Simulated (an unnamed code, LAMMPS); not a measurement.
# Structural relaxation of glassy 65SnO2-35SiO2 (mol %) (60 atoms), part 2 of 2

Aim: bring glassy 65SnO2-35SiO2 (mol %) (60 atoms) to a nearby minimum of the energy and see what moves.

unnamed code; Kohn-Sham DFT, PBE, PAW (set soft_1), plane waves.

The cell: 13 Sn, 7 Si and 40 O. The quench rate of 10 K/ps is many orders above laboratory rates. The network of bonds at the start is that of the classical potential that made the cell. Sampling is at Γ alone, for a cell whose shortest periodic width is 9 Å.

So far. Step 4 (Relaxation): The relaxation changed the energy by -44.3 meV/atom, and atoms moved by 0.24 Å r.m.s., 0.62 Å at most.

## 5. Distances and neighbours after relaxation

Bonds before and after, by the cutoffs listed below:

```tsv
pair	bonds before	bonds after	mean before (Å)	mean after (Å)	spread before (Å)	spread after (Å)
O-Sn	71	75	2.065	2.107	0.095	0.096
O-Si	28	28	1.623	1.651	0.057	0.043
```

Density 5.00 g/cm³, 13.18 Å³ an atom.

Pair distribution functions g(r), in bins of 0.2 Å:

```tsv
r (Å)	total	O-O	O-Sn	O-Si	Sn-Sn	Sn-Si	Si-Si
1.50	0.07	0.00	0.00	0.45	0.00	0.00	0.00
1.70	1.73	0.00	0.00	11.12	0.00	0.00	0.00
1.90	0.32	0.00	1.12	0.00	0.00	0.00	0.00
2.10	2.18	0.00	7.54	0.00	0.00	0.00	0.00
2.30	0.51	0.07	1.65	0.00	0.00	0.00	0.00
2.50	0.46	0.91	0.19	0.00	0.00	0.00	0.00
2.70	1.34	2.93	0.16	0.00	0.00	0.00	0.00
2.90	1.18	2.47	0.00	0.14	0.00	0.39	3.05
3.10	0.77	1.41	0.06	0.36	0.37	0.35	2.55
3.30	1.11	0.94	0.50	1.15	3.10	4.39	0.00
3.50	0.83	0.55	0.64	1.28	0.92	3.18	0.00
3.70	1.07	0.72	0.96	1.54	4.40	0.51	0.00
3.90	0.99	0.78	1.23	0.97	2.21	0.46	0.83
4.10	0.94	0.64	1.27	1.65	0.46	0.20	0.00
4.30	1.03	0.79	1.34	1.45	0.20	0.75	1.41
4.50	1.02	0.64	1.43	1.27	0.74	1.20	1.87
```

Bonds by pair of elements; cutoffs follow the first minimum of g(r), held within bounds set by covalent radii, and pairs that aren't listed don't count as bonded:

```tsv
pair A-B	cutoff (Å)	bonds	mean length (Å)	spread (Å)	shortest (Å)	B about A	A about B
O-Sn	2.52	75	2.11	0.096	1.94	1.88	5.77
O-Si	2.16	28	1.65	0.043	1.6	0.7	4
```

How many atoms have how many bonded neighbours:

```tsv
element	mean	2	3	4	5	6
O	2.58	17	23	0	0	0
Si	4	0	0	7	0	0
Sn	5.77	0	0	0	3	10
```

Bond angles, per cent of each kind in bins of 5°:

```tsv
angle (°)	O-Sn-O	Sn-O-Sn	O-Si-O	Si-O-Sn
60–65	0.6	0.0	0.0	0.0
65–70	1.7	0.0	0.0	0.0
70–75	6.7	0.0	0.0	0.0
75–80	12.2	0.0	0.0	0.0
80–85	7.2	0.0	0.0	0.0
85–90	12.8	0.0	2.4	0.0
90–95	10.6	3.9	2.4	0.0
95–100	8.3	7.7	2.4	10.0
100–105	5.6	23.1	14.3	3.3
105–110	3.9	9.6	35.7	0.0
110–115	3.9	1.9	21.4	6.7
115–120	1.1	17.3	11.9	16.7
120–125	3.3	7.7	7.1	3.3
125–130	2.2	7.7	2.4	16.7
130–135	1.1	7.7	0.0	10.0
135–140	1.7	7.7	0.0	20.0
140–145	2.2	3.9	0.0	6.7
145–150	2.2	1.9	0.0	3.3
150–155	2.2	0.0	0.0	0.0
155–160	1.7	0.0	0.0	0.0
160–165	3.3	0.0	0.0	0.0
165–170	2.2	0.0	0.0	3.3
170–175	2.8	0.0	0.0	0.0
175–180	0.6	0.0	0.0	0.0
```

Bond angles (no mean is given where the spread exceeds 20°):

```tsv
angle	count	mean (°)	spread (°)
O-Sn-O	180	-	-
Sn-O-Sn	52	116	14.5
O-Si-O	42	109	7.3
Si-O-Sn	30	127	15.6
Si-O-Si	4	136	17.7
```

Oxygen atoms by the number of network formers (Si, P, Ge, B, Al, As, Ga) bound to them:

```tsv
network formers bound to O	O atoms	per cent
0	16	40
1	20	50
2	4	10
```

Network units: each former by its oxygen neighbours and how many of them bridge to another former:

```tsv
former	O neighbours	bridging O	atoms
Si	4	0	2
Si	4	1	2
Si	4	2	3
```

Bond length by coordination (bonds to H left out):

```tsv
element	coordination	atoms	mean bond length (Å)
O	2	17	1.80
O	3	23	2.07
Sn	5	3	2.08
Sn	6	10	2.12
```

Rings of the network by King's shortest-path rule, up to 12 atoms, one path for each pair of neighbours; H, halogens, alkali and alkaline-earth atoms are left out, and the last column divides by all other atoms, bonded or not:

```tsv
ring size (atoms)	rings	per network atom
4	14	0.233
6	35	0.583
8	48	0.8
10	29	0.483
12	11	0.183
```

First main peaks of g(r), for some of the pairs, lie near 2.7 Å (O-O), 2.1 Å (O-Sn), 1.6 Å (O-Si) and 3.4 Å (Sn-Si). Counting bonds as in the table, 58 % of O atoms have 3, all Si atoms have 4 and 77 % of Sn atoms have 6 bonded neighbours. Counting bonds to Si alone, not to Sn, 10 % of the oxygens join two of these atoms and 50 % one; 40 % join none. The commonest Si unit has 4 oxygens, 2 of them shared with other formers (3 of 7 atoms). Rings of 8 atoms are the most common (35 % of those counted); sizes run from 4 to 12, where the search stops.

## 6. Single point at the relaxed geometry

The electronic structure is read at the final geometry, in a run of its own.

File input.yaml:

```yaml
crystal:
  lattice:
    - [9.24821, 0.0, 0.0]
    - [0.0, 9.24821, 0.0]
    - [0.0, 0.0, 9.24821]
  atoms:
    - { symbol: Sn, position: [0.42527, 0.89601, 0.47688] }
    - { symbol: Sn, position: [0.04452, 0.7613, 0.37259] }
    - { symbol: Sn, position: [0.30008, 0.30259, 0.00733] }
    - { symbol: Sn, position: [0.99815, 0.4072, 0.14284] }
    - { symbol: Sn, position: [0.6609, 0.83558, 0.80755] }
    - { symbol: Sn, position: [0.601, 0.49281, 0.98567] }
    - { symbol: Sn, position: [0.92071, 0.28057, 0.83269] }
    - { symbol: Sn, position: [0.32352, 0.65557, 0.17686] }
    - { symbol: Sn, position: [0.69136, 0.78004, 0.20468] }
    - { symbol: Sn, position: [0.32717, 0.92993, 0.88476] }
    - { symbol: Sn, position: [0.26808, 0.17324, 0.62522] }
    - { symbol: Sn, position: [0.57435, 0.10662, 0.12838] }
    - { symbol: Sn, position: [0.96644, 0.95371, 0.04937] }
    - { symbol: Si, position: [0.68325, 0.62618, 0.52872] }
    - { symbol: Si, position: [0.41834, 0.60659, 0.70427] }
    - { symbol: Si, position: [0.10934, 0.48824, 0.60545] }
    - { symbol: Si, position: [0.73246, 0.31596, 0.38542] }
    - { symbol: Si, position: [0.63889, 0.14997, 0.63384] }
    - { symbol: Si, position: [0.00335, 0.95026, 0.7156] }
    - { symbol: Si, position: [0.21944, 0.11256, 0.25541] }
    - { symbol: O, position: [0.29606, 0.08498, 0.41206] }
    - { symbol: O, position: [0.34707, 0.10095, 0.12787] }
    - { symbol: O, position: [0.54336, 0.6115, 0.20714] }
    - { symbol: O, position: [0.02815, 0.58517, 0.4866] }
    - { symbol: O, position: [0.74948, 0.1817, 0.49866] }
    - { symbol: O, position: [0.03696, 0.12559, 0.69365] }
    - { symbol: O, position: [0.92261, 0.77315, 0.17959] }
    - { symbol: O, position: [0.68327, 0.45884, 0.47979] }
    - { symbol: O, position: [0.53754, 0.92407, 0.29088] }
    - { symbol: O, position: [0.28559, 0.15441, 0.84837] }
    - { symbol: O, position: [0.60741, 0.96675, 0.62465] }
    - { symbol: O, position: [0.00643, 0.87585, 0.55946] }
    - { symbol: O, position: [0.68882, 0.70451, 0.98762] }
    - { symbol: O, position: [0.81496, 0.41971, 0.99832] }
    - { symbol: O, position: [0.27277, 0.76676, 0.37161] }
    - { symbol: O, position: [0.74265, 0.67365, 0.68581] }
    - { symbol: O, position: [0.85688, 0.93229, 0.82374] }
    - { symbol: O, position: [0.60932, 0.26804, 0.26916] }
    - { symbol: O, position: [0.10514, 0.89693, 0.8609] }
    - { symbol: O, position: [0.4436, 0.75249, 0.80404] }
    - { symbol: O, position: [0.52081, 0.48439, 0.77502] }
    - { symbol: O, position: [0.72485, 0.20049, 0.77886] }
    - { symbol: O, position: [0.49771, 0.66859, 0.54391] }
    - { symbol: O, position: [0.10622, 0.39395, 0.95133] }
    - { symbol: O, position: [0.96951, 0.16455, 0.01302] }
    - { symbol: O, position: [0.19444, 0.34952, 0.53605] }
    - { symbol: O, position: [0.53821, 0.97857, 0.93778] }
    - { symbol: O, position: [0.36887, 0.5116, 0.01758] }
    - { symbol: O, position: [0.75624, 0.98402, 0.1306] }
    - { symbol: O, position: [0.52463, 0.28301, 0.00037] }
    - { symbol: O, position: [0.08577, 0.99752, 0.23942] }
    - { symbol: O, position: [0.24664, 0.58041, 0.68365] }
    - { symbol: O, position: [0.7583, 0.72997, 0.40634] }
    - { symbol: O, position: [0.97308, 0.44077, 0.70501] }
    - { symbol: O, position: [0.4807, 0.21918, 0.60789] }
    - { symbol: O, position: [0.30292, 0.95122, 0.65287] }
    - { symbol: O, position: [0.18012, 0.28245, 0.21319] }
    - { symbol: O, position: [0.11974, 0.58129, 0.21457] }
    - { symbol: O, position: [0.88862, 0.34893, 0.3126] }
    - { symbol: O, position: [0.27682, 0.82827, 0.06644] }
kpoints:
  mp_grid: { grid: [1, 1, 1] }
hamiltonian:
  xc: pbe
  pseudopotentials: { kind: paw, paw: { folder: soft_1 } }
scf:
  occupations: { method: fixed }
output:
  forces: true
  stress: true
  populations: true
  dos:
    method: { smearing: { sigma: 0.1 } }
    de: 0.1
    projected: { site_lists: { O: [O], Si: [Si], Sn: [Sn] } }
  eigenvalues: true
  write_density: true
  write_potential: true
  volumetric_format: npy
```

On the command line:

```sh
dft run input.yaml --threads 4 --pin off --max-ram 8192MiB --backend cpu --events-out ev --progress --plain --runs-dir out
```

Numbers of over 12 decimals in the logs are rounded to 6 here.

What it wrote:

```text
[...]
Crystal: 60 atoms, lattice volume = 790.994 Å³
Basis set: ecut = 420 eV, 15515 PW (Γ), exchange–correlation on 128×128×128 points (8 copies of the dense FFT grid, shifted against one another)
Bands: 285, of which v1, the nominal top of the filled ones, is band 225 counted from 1 (224 counted from 0)
Symmetry: 1 space group operations
[...]
k-points: 1
[...]
SCF iter   1: F=—  HF=-105488.531489 eV  |F-HF|=—  |Δ(HF+E_count)|=         —  Δρ=8.76e-2  dr2=5.76e1  ethr=3.10e-3  ⟨swp⟩=4.0  Hψ=1049  notcnv=0  defer=55
[...]
SCF iter  13: F=-105473.387404 eV  HF=-105473.387404 eV  |F-HF|=1.42e-8  |Δ(HF+E_count)|=   2.01e-7  Δρ=3.54e-6  dr2=9.06e-8  ethr=2.22e-11  ⟨swp⟩=21.0  Hψ=2757  notcnv=0
SCF 1 converged in 13 iterations: F = -105473.387404 eV  dr2 = 9.06e-8
[...]
SCF converged after 13 iterations
Free energy (F): -105473.387404 eV
[...]
Internal energy: -105473.387404 eV  (E = F + TS)
E sigma→0 (E₀):  -105473.387404 eV
Fermi energy:    6.313387 eV
[...]
--- Forces (eV/Å), atoms counted from 1 ---
  atom   1  Sn    -0.00018643    -0.00527552    -0.00108356
  atom   2  Sn     0.00417921    -0.00310017    -0.00510030
  atom   3  Sn     0.01487775     0.00504394     0.00225602
  atom   4  Sn     0.00121141     0.00010954    -0.00465416
  atom   5  Sn    -0.00356324    -0.01114721    -0.00525034
  atom   6  Sn    -0.00523520     0.00791870     0.00167588
  atom   7  Sn    -0.00293746     0.00800662     0.01439696
  atom   8  Sn    -0.00270285    -0.00177988    -0.00043978
  atom   9  Sn    -0.00769713     0.00606869     0.00157356
  atom  10  Sn     0.00050042    -0.00887377     0.00455160
  atom  11  Sn     0.00590651    -0.00511645    -0.00930460
  atom  12  Sn    -0.00681143     0.00119737     0.00100297
  atom  13  Sn    -0.00063027    -0.01739821     0.01236897
  atom  14  Si    -0.00812152    -0.00034018     0.00841041
[...]
atom  59  O      0.00005236     0.00083441    -0.00424466
  atom  60  O     -0.01336287     0.00980571    -0.00091863
  max |Σ_I F_I| component: 6.98e-5 eV/Å
--- Stress (GPa, compression-positive) ---
       -0.579333      -1.082149       0.418592
       -1.082149       1.202172      -1.380982
        0.418590      -1.380985      -0.573538
  P = ⅓ Tr σ = 0.0164 GPa (0.164 kbar)
--- Band table (eV) ---
[...]
--- Löwdin populations: 60 sites ---
  site symbol       q [e]
     0     Sn     12.2783
     1     Sn     12.2258
     2     Sn     12.2533
[...]
59      O      6.8517
  spilling = 0.007029 (of n_electrons = 450.000000)
```

Elapsed: 12 s, on 4 threads of Arm Neoverse V1, shared host; peak memory 0.96 GiB; 44 s of CPU time.

Numbers from this run:

- free energy: -105473.3874 eV
- free energy per atom: -1757.8898 eV/atom
- SCF cycles: 13
- pressure: 0.01643 GPa
- r.m.s. force component: 0.00539 eV/Å
- longest force: 0.02136 eV/Å
- Fermi energy: 6.313 eV
- gap (highest filled to lowest empty level): 1.012 eV
- spilling of the projection: 0.007029

Löwdin charges by element and coordination (they lack the spilled electrons, 0.053 e an atom on average):

```tsv
element	coordination	atoms	mean charge (e)	spread	least	most
O	all	40	-0.777	0.0231	-0.852	-0.730
O	2	17	-0.778	0.0267	-0.852	-0.739
O	3	23	-0.776	0.0201	-0.806	-0.730
Si	all	7	1.64	0.0187	1.61	1.68
Sn	all	13	1.75	0.0203	1.72	1.78
Sn	5	3	1.75	0.0188	1.73	1.77
Sn	6	10	1.75	0.0206	1.72	1.78
```

States in the cell by windows of 1 eV, zero at the Fermi level; the larger projections on atomic orbitals stand beside the total:

```tsv
from (eV)	to (eV)	total	O p	Sn p	Sn s
-10	-9	0.0	0.0	0.0	0.0
-9	-8	5.9	3.5	0.1	1.0
-8	-7	15.1	9.0	0.3	3.9
-7	-6	14.3	9.1	0.6	2.4
-6	-5	16.8	12.0	1.9	0.7
-5	-4	25.7	19.6	3.1	0.3
-4	-3	33.5	27.3	3.1	0.3
-3	-2	38.8	34.5	1.6	0.2
-2	-1	49.5	46.9	0.6	0.1
-1	0	39.7	38.2	0.3	0.1
0	1	2.0	1.1	0.0	0.5
1	2	0.9	0.2	0.0	0.5
2	3	1.4	0.5	0.1	0.6
3	4	10.5	3.7	0.9	4.6
4	5	11.4	4.0	0.8	5.2
```

With fixed occupations the program's Fermi level is the highest filled level; weight inside the gap is the broadening of levels at its edges.

Between -22 and -10 eV lie 210 more states.

The levels nearest the highest filled one (over half full), pooled over k-points and spins:

```tsv
level less the highest filled one (eV)	occupation
-0.330	2
-0.285	2
-0.269	2
-0.207	2
-0.0907	2
0	2
1.01	0
3.00	0
3.11	0
3.45	0
3.63	0
3.85	0
```

Mean Löwdin charges: O -0.78, Si +1.64, Sn +1.75 e (they miss 0.70 % of the electrons, so they add up to more than the cell's charge). The largest share in the top eV of filled states is O p (97 % of the projected weight), and in the lowest eV of empty states Sn s (50 % of the projected weight).

Local excerpt of 13 atoms (numbers count through the whole input) about Sn8, which has 5 bonded neighbours where the commonest count for Sn is 6; x, y, z are measured from there.

```tsv
atom	x	y	z	distance (Å)	bonds	Löwdin charge (e)
Sn8	0.00	0.00	0.00	0.00	5	1.73
O60	-0.43	1.60	-1.02	1.94	2	-0.85
O48	0.42	-1.33	-1.47	2.03	3	-0.79
O58	-1.88	-0.69	0.35	2.04	3	-0.80
O23	2.03	-0.41	0.28	2.09	3	-0.78
O35	-0.47	1.03	1.80	2.13	3	-0.78
Sn2	-2.58	0.98	1.81	3.30	5	1.77
O29	1.98	2.48	1.05	3.35	3	-0.80
Sn6	2.57	-1.51	-1.77	3.46	6	1.72
Sn9	3.40	1.15	0.26	3.60	6	1.72
Sn3	-0.22	-3.26	-1.57	3.63	6	1.75
Sn1	0.94	2.22	2.77	3.68	6	1.72
Sn10	0.03	2.54	-2.70	3.71	6	1.75
```

The column of bonds counts only the pairs O-Sn within 2.52 Å, O-Si within 2.16 Å; other neighbours, such as metal atoms beside each other in a compound, aren't counted, and periodic images can show an atom twice.

## 7. Outcome

```json
{
 "energy change in the relaxation": "-44.33 meV/atom",
 "r.m.s. displacement": "0.2438 Å",
 "largest displacement": "0.6248 Å",
 "free energy per atom": "-1757.8898 eV/atom",
 "pressure": "0.01643 GPa",
 "r.m.s. force component": "0.00539 eV/Å",
 "gap (highest filled to lowest empty level)": "1.012 eV",
 "wall time of the 3 DFT runs": "76 s"
}
```

What this shows: Relaxation lowers the energy by 44.3 meV/atom and moves atoms by 0.24 Å r.m.s.; the r.m.s. force component goes from 0.74 to 0.0054 eV/Å. By the final cutoffs 0 of 99 bonded pairs parted and 4 joined. First to last step the energy falls by 2.660 eV; the largest move, 0.62 Å, is that of O23. The O-Sn bonds change most in mean length: from 2.065 Å (spread 0.095) to 2.107 Å (spread 0.096), and their number from 71 to 75. Counting bonds as in the table, 58 % of O atoms have 3, all Si atoms have 4 and 77 % of Sn atoms have 6 bonded neighbours. Counting bonds to Si alone, not to Sn, 10 % of the oxygens join two of these atoms and 50 % one; 40 % join none. Filled and empty levels are parted by 1.01 eV (at Γ alone); a semilocal functional tends to put such gaps too low. In a disordered cell it changes from sample to sample, and tail or defect levels can set it.

Caveats: The starting topology of bonds comes from the classical model; in DFT 0 of its 99 bonded pairs passed out of the cutoffs and 4 came within them.

[Logs are printed without paths, hosts, clocks, repeated set-up lines and the standing remarks that a program may print on its own settings, such as how far it seeks lower states.]

[Hosts, paths, dates, database ids (printed as entryN), source tags and the programs' standing remarks are cut or masked in the printed files.]
